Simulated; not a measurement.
# Simulated STM of W(100)-(2x1)-Ag surface alloy, part 3 of 3

What would an STM show on W(100)-(2x1)-Ag surface alloy at several biases?

Plane-wave DFT, LDA, built-in PAW (the session's first sound run).

So far, work function, upper face (eV): step 2 (relaxing the slab) 4.44; step 3 (images and spectra) 4.45.

## Step 4: A changed input

Level of this step: plane-wave DFT, LDA, built-in PAW; Tersoff-Hamann images.

A run with a changed input: it repeats the earlier run that gave the images with kpoints.mp_grid.grid from [10, 20, 1] to [3, 5, 1]; its output block differs too.

Contents of input.yaml:

```yaml
crystal:
  lattice:
    - [6.32, 0.0, 0.0]
    - [0.0, 3.16, 0.0]
    - [0.0, 0.0, 23.62]
  atoms:
    - { symbol: W, position: [0.0, 0.0, 0.3598645216] }
    - { symbol: W, position: [0.5, 0.0, 0.3598645216] }
    - { symbol: W, position: [0.25, 0.5, 0.4267569856] }
    - { symbol: W, position: [0.75, 0.5, 0.4267569856] }
    - { symbol: W, position: [0.0, 0.0, 0.4902911685] }
    - { symbol: W, position: [0.5, 0.0, 0.4924397861] }
    - { symbol: W, position: [0.2439177849, 0.5, 0.558190765] }
    - { symbol: W, position: [0.7560822151, 0.5, 0.558190765] }
    - { symbol: W, position: [0.0, 0.0, 0.6142168205] }
    - { symbol: Ag, position: [0.5, 0.0, 0.6276882921] }
kpoints:
  mp_grid: { grid: [3, 5, 1] }
hamiltonian:
  xc: lda
scf:
  occupations: { method: fermi_dirac, width: 0.05 }
  convergence: { dr2_threshold: 1.0e-09 }
  n_extra_bands: 22
efield:
  axis: 3
  dipole_correction: true
  ramp_position: 0.97
  ramp_width: 0.06
output:
  band_densities: [{ e_range: [-0.5, 0] }, { e_range: [0, 0.5] }]
  write_potential: true
  write_density: true
  volumetric_format: npy
```

Launch:

```
> dft run input.yaml --threads 4 --pin off --max-ram 6144MiB --backend cpu --events-out ev --progress --plain --runs-dir out
```

Numbers of over 12 decimals in the logs are rounded to 6 here.

Log:

```text
[...]
Crystal: 10 atoms, lattice volume = 471.720 Å³
Basis set: ecut = 420 eV, 9217 PW (Γ)
Bands: 95, of which v1, the nominal top of the filled ones, is band 73 counted from 1 (72 counted from 0)
Symmetry: 4 space group operations
[...]
k-points: 6 of 15
[...]
SCF iter   1: F=—  HF=-98616.273571 eV  |F-HF|=—  |Δ(HF+E_count)|=         —  Δρ=1.04e-2  dr2=4.14e0  ethr=1.77e-3  p=-0.008 e·Å  D=-3.11e-3 V/Å  ΔV_dip=0.07 eV  dr2_dipole=5.52e-1  V_vac-E_F(+/−)=4.89/4.81 eV  ⟨swp⟩=8.5  Hψ=2710  notcnv=0  defer=23
[...]
SCF iter  13: F=-98616.039270 eV  HF=-98616.039270 eV  |F-HF|=5.24e-10  |Δ(HF+E_count)|=   2.28e-9  Δρ=2.17e-7  dr2=2.45e-10  ethr=1.00e-12  p=0.006 e·Å  D=2.23e-3 V/Å  ΔV_dip=-0.05 eV  dr2_dipole=2.26e-13  V_vac-E_F(+/−)=4.43/4.48 eV  ⟨swp⟩=13.5  Hψ=1985  notcnv=0
SCF 1 converged in 13 iterations: F = -98616.039270 eV  dr2 = 2.45e-10
[...]
SCF converged after 13 iterations
Free energy (F): -98616.039270 eV
[...]
Internal energy: -98615.953970 eV  (E = F + TS)
E sigma→0 (E₀):  -98615.996620 eV
Entropy (-TS):   -0.085300 eV (-8.530 meV/atom)
Fermi energy:    4.440573 eV
Dipole field:    D = 0.002231 V/Å  (p = 0.005817 e·Å, saw-weighted, corrected)
Work function:   Φ+ = 4.4294 eV   Φ− = 4.4821 eV
[...]
--- Band table (eV; the first three rows and the last of 6) ---
  k-point 0: bands = [... 69 lower, 3.9486, 3.9602, 4.1535, 4.1909, 4.4343, 4.7221, 5.1639, 5.2120, ... 18 higher]
  k-point 1: bands = [... 69 lower, 3.9321, 3.9678, 4.0993, 4.6609, 4.7349, 4.8902, 4.9776, 5.1225, ... 18 higher]
  k-point 2: bands = [... 69 lower, 4.2081, 4.2415, 4.5366, 4.9269, 5.3656, 5.6027, 5.6441, 5.7017, ... 18 higher]
  k-point 5: bands = [... 69 lower, 3.9371, 4.1110, 4.4250, 4.4793, 4.7547, 5.2180, 5.3315, 5.5360, ... 18 higher]
--- Band densities, each state counted as filled ---
  window                                       electrons  max residual (eV)  cut levels
  e_range: [-0.5, 0]                            5.733333             5.2e-6           0
  e_range: [0, 0.5]                             3.866667             2.2e-5           0
```

Wall time 7.7 s (4 threads of Intel Xeon at 2.60GHz (Ice Lake), shared host); peak memory 1.3 GiB.

```csv
quantity,this run,earlier run,difference
"work function, upper face (eV)",4.429,4.451,-0.021
"work function, lower face (eV)",4.482,4.520,-0.038
dipole along the normal (e·Å),0.005817,0.007666,-0.0018
decay constant at -0.5 V (Å⁻¹),1.178,1.160,0.018
"corrugation at -0.5 V, setpoint from 3 Å (Å)",0.4288,0.3655,0.063
decay constant at +0.5 V (Å⁻¹),1.095,1.079,0.016
"corrugation at +0.5 V, setpoint from 3 Å (Å)",0.2447,0.5461,-0.30
```

What moves beyond 0.01 in its unit (for the dipole 0.5 % and 5e-5 e·Å, for corrugations under 0.1 Å a tenth of their size): dipole along the normal (-0.00185 e·Å), corrugation at +0.5 V, setpoint from 3 Å (-0.301 Å), corrugation at -0.5 V, setpoint from 3 Å (+0.0633 Å), work function, lower face (-0.0382 eV) and work function, upper face (-0.0215 eV), among others.

The change shows in the results, which are not taken further.

## Step 5: The same run with other settings

Another changed input: it repeats the earlier run that gave the images with scf.occupations.width from 0.05 removed and scf.occupations.method from fermi_dirac to tetrahedron_uncorrected; its output block differs too.

Edit input.yaml of step 4 so:

```diff
@@ -17,3 +17,3 @@
 kpoints:
-  mp_grid: { grid: [3, 5, 1] }
+  mp_grid: { grid: [10, 20, 1] }
 hamiltonian:
@@ -21,3 +21,3 @@
 scf:
-  occupations: { method: fermi_dirac, width: 0.05 }
+  occupations: { method: tetrahedron_uncorrected }
   convergence: { dr2_threshold: 1.0e-09 }
```

Log:

```text
[...]
Crystal: 10 atoms, lattice volume = 471.720 Å³
Basis set: ecut = 420 eV, 9217 PW (Γ)
Bands: 95, of which v1, the nominal top of the filled ones, is band 73 counted from 1 (72 counted from 0)
Symmetry: 4 space group operations
[...]
k-points: 66 of 200
[...]
SCF iter   1: F=—  HF=-98616.305421 eV  |F-HF|=—  |Δ(HF+E_count)|=         —  Δρ=9.79e-3  dr2=3.72e0  ethr=1.77e-3  p=-0.008 e·Å  D=-3.11e-3 V/Å  ΔV_dip=0.07 eV  dr2_dipole=4.78e-1  V_vac-E_F(+/−)=4.91/4.83 eV  ⟨swp⟩=9.2  Hψ=28339  notcnv=0  defer=713
[...]
SCF iter  23: F=-98616.082782 eV  HF=-98616.082782 eV  |F-HF|=5.97e-10  |Δ(HF+E_count)|=  8.73e-11  Δρ=2.68e-7  dr2=6.28e-10  ethr=1.00e-12  p=0.007 e·Å  D=2.71e-3 V/Å  ΔV_dip=-0.06 eV  dr2_dipole=4.31e-11  V_vac-E_F(+/−)=4.45/4.51 eV  ⟨swp⟩=10.1  Hψ=20960  notcnv=0
SCF 1 converged in 23 iterations: F = -98616.082782 eV  dr2 = 6.28e-10
[...]
SCF converged after 23 iterations
Stability not checked: this state was not tested for a lower state beside it, because the mixer in use, unlike msr1, does not test its closes by its own steps (another_mixer; see scf.mixing.algorithm and scf.lower_state_search)
Free energy (F): -98616.082782 eV
[...]
Internal energy: -98616.082777 eV  (E = F + TS)
E sigma→0 (E₀):  -98616.082782 eV
Entropy (-TS):   -0.000005 eV (-0.001 meV/atom)
Fermi energy:    4.422487 eV
Dipole field:    D = 0.002704 V/Å  (p = 0.007049 e·Å, saw-weighted, corrected)
Work function:   Φ+ = 4.4472 eV   Φ− = 4.5110 eV
[...]
--- Band table (eV; the first three rows and the last of 66) ---
  k-point 0: bands = [... 69 lower, 3.9452, 3.9582, 4.1629, 4.1863, 4.4280, 4.7178, 5.1577, 5.2070, ... 18 higher]
  k-point 1: bands = [... 69 lower, 3.9061, 4.1088, 4.1962, 4.2112, 4.5133, 4.7045, 4.9742, 5.2980, ... 18 higher]
  k-point 2: bands = [... 69 lower, 3.8479, 4.0471, 4.3067, 4.3188, 4.4479, 4.8028, 4.9493, 5.0288, ... 18 higher]
  k-point 65: bands = [... 69 lower, 3.9046, 4.1529, 4.1546, 4.6100, 5.1876, 5.2382, 5.5884, 5.5923, ... 18 higher]
--- Band densities, each state counted as filled ---
  window                                       electrons  max residual (eV)  cut levels
  e_range: [-0.5, 0]                            5.830000             7.6e-6           0
  e_range: [0, 0.5]                             3.760000             1.0e-5           0
```

Wall time 93 s (4 threads); peak memory 3.3 GiB.

This step gave:

| Quantity | Value |
| --- | --- |
| work function, upper face | 4.447 eV |
| work function, lower face | 4.511 eV |
| dipole along the normal | 0.007049 e·Å |
| decay constant at -0.5 V | 1.159 Å⁻¹ |
| step between the vacuum levels | -0.06386 eV |

Tip height over the top atom over a1 and a2. Constant current at the density 1.763e-04 e/Å^3, sample bias -0.5 V.

Ten even steps from '_' (2.81 Å) to '@' (3.17 Å):
```
________..--==**##%%@@@@@@@@%%##++--::..______
______....--==**##%%@@@@@@@@%%##++--::..______
______..::--==**##%%@@@@@@@@%%##++--::..______
______..::--==**##%%@@@@@@@@%%**++--::..______
______..::--==**##%%@@@@@@@@%%**++--::....____
........::--==**##%%@@@@@@%%%%**++--::........
........::--==**##%%@@@@@@%%##**++--::........
........::--==**##%%@@@@@@%%##**++--::::......
........::--==++##%%%%@@@@%%##**++--::::......
......::::--==++##%%%%@@@@%%##**++==::::......
......::::--==++##%%%%@@@@%%##**++==::::......
......::::--==++##%%%%@@@@%%##**++==::::......
......::::--==++##%%%%@@@@%%##**++==::::......
......::::--==++##%%%%@@@@%%##**++==::::......
........::--==++##%%%%@@@@%%##**++--::::......
........::--==**##%%@@@@@@%%##**++--::::......
........::--==**##%%@@@@@@%%##**++--::........
........::--==**##%%@@@@@@%%%%**++--::........
______..::--==**##%%@@@@@@@@%%**++--::....____
______..::--==**##%%@@@@@@@@%%**++--::..______
______..::--==**##%%@@@@@@@@%%##++--::..______
______....--==**##%%@@@@@@@@%%##++--::..______
________..--==**##%%@@@@@@@@%%##++--::..______
________..--==**##%%@@@@@@@@%%##++--::..______
```
Columns: a1 from 0 to 0.978; rows upwards: a2 from 0 to 0.958.

Tip height over the top atom over a1 and a2. Constant current at the density 2.631e-04 e/Å^3, sample bias +0.5 V.

Ten even steps from '_' (2.68 Å) to '@' (3.23 Å):
```
@@@@@@%%##**++==----::::::::----==++**%%%%@@@@
@@@@@@%%##**++----::::::::::----==++**##%%@@@@
@@@@@@%%##**==----::::::::::::--==++**##%%@@@@
@@@@@@%%##**==--::::::::::::::--==++**##%%@@@@
@@@@@@%%##++==--::::::::::::::----++**##%%@@@@
@@@@@@%%##++==--::..........::::--++**##%%@@@@
@@@@%%%%**++==::::............::--==**##%%@@@@
@@@@%%##**++--::....______....::--==**##%%@@@@
@@@@%%##**++--::..__________....--==**##%%@@@@
@@@@%%##**++--::..____________..::==++##%%@@@@
@@@@%%##**++--::..____________..::==++##%%@@@@
@@@@%%##**++--::..____________..::==++##%%%%@@
@@@@%%##**++--::..____________..::==++##%%@@@@
@@@@%%##**++--::..____________..::==++##%%@@@@
@@@@%%##**++--::..__________....--==**##%%@@@@
@@@@%%##**++--::....______....::--==**##%%@@@@
@@@@%%%%**++==::::............::--==**##%%@@@@
@@@@@@%%##++==--::..........::::--++**##%%@@@@
@@@@@@%%##++==--::::::::::::::----++**##%%@@@@
@@@@@@%%##**==--::::::::::::::--==++**##%%@@@@
@@@@@@%%##**==----::::::::::::--==++**##%%@@@@
@@@@@@%%##**++----::::::::::----==++**##%%@@@@
@@@@@@%%##**++==----::::::::----==++**%%%%@@@@
@@@@@@%%##**++==----::::::------==++**%%%%@@@@
```
Columns: a1 from 0 to 0.978; rows upwards: a2 from 0 to 0.958.

```csv
quantity,this run,earlier run,difference
"work function, upper face (eV)",4.447,4.451,-0.0038
"work function, lower face (eV)",4.511,4.520,-0.0093
dipole along the normal (e·Å),0.007049,0.007666,-6.2e-4
decay constant at -0.5 V (Å⁻¹),1.159,1.160,-9.3e-4
"corrugation at -0.5 V, setpoint from 3 Å (Å)",0.3599,0.3655,-0.0057
decay constant at +0.5 V (Å⁻¹),1.079,1.079,-2.8e-4
"corrugation at +0.5 V, setpoint from 3 Å (Å)",0.5481,0.5461,0.0020
```

What moves beyond 0.01 in its unit (for the dipole 0.5 % and 5e-5 e·Å, for corrugations under 0.1 Å a tenth of their size): dipole along the normal (-0.000617 e·Å).

## Step 6: Results

```yaml
work_function: 4.45 eV
filled_states_sample_bias_minus_0p1_v_setpoint_the_mean_density_at_3_a: corrugation 0.16 Å, highest 1.6 Å off the nearest upper atom (W)
filled_states_sample_bias_minus_0p1_v_setpoint_the_mean_density_at_4p5_a: corrugation 0.055 Å, highest over Ag
filled_states_sample_bias_minus_0p5_v_setpoint_the_mean_density_at_3_a: corrugation 0.37 Å, highest over Ag
filled_states_sample_bias_minus_0p5_v_setpoint_the_mean_density_at_4p5_a: corrugation 0.29 Å, highest over Ag
filled_states_sample_bias_minus_1_v_setpoint_the_mean_density_at_3_a: corrugation 0.28 Å, highest over Ag
filled_states_sample_bias_minus_1_v_setpoint_the_mean_density_at_4p5_a: corrugation 0.22 Å, highest over Ag
empty_states_sample_bias_plus_0p1_v_setpoint_the_mean_density_at_3_a: corrugation 0.31 Å, highest 1.6 Å off the nearest upper atom (W)
empty_states_sample_bias_plus_0p1_v_setpoint_the_mean_density_at_4p5_a: corrugation 0.18 Å, highest 1.6 Å off the nearest upper atom (W)
empty_states_sample_bias_plus_0p5_v_setpoint_the_mean_density_at_3_a: corrugation 0.55 Å, highest over W
empty_states_sample_bias_plus_0p5_v_setpoint_the_mean_density_at_4p5_a: corrugation 0.42 Å, highest over W
empty_states_sample_bias_plus_1_v_setpoint_the_mean_density_at_3_a: corrugation 0.97 Å, highest over W
empty_states_sample_bias_plus_1_v_setpoint_the_mean_density_at_4p5_a: corrugation 0.63 Å, highest over W
```

**Reading.** The bright spots lie over a site between the upper atoms or, by bias and height, over Ag in the filled states and over a site between the upper atoms or, by bias and height, over W in the empty states, with corrugations from 0.055 to 0.97 Å. Between 3 and 5 Å the density falls as exp(−2κz) with κ from 1.04 to 1.24 Å⁻¹, so the current drops by a factor of 8.0 to 12 per ångström. Windows of 0.1 eV or less hold few states of the mesh, so their images are sensitive to sampling. The Tersoff-Hamann model takes an s-wave tip and leaves out forces between tip and sample. The in-plane cell was held at the value typed in, not relaxed. Spin-orbit coupling is left out, which matters for the bands of elements this heavy.

[Logs are printed without paths, hosts, clocks, repeated set-up lines and the standing remarks that a program may print on its own settings, such as how far it seeks lower states.]

[Hosts, paths, dates, database ids (printed as entryN), source tags and the programs' standing remarks are cut or masked in the printed files.]
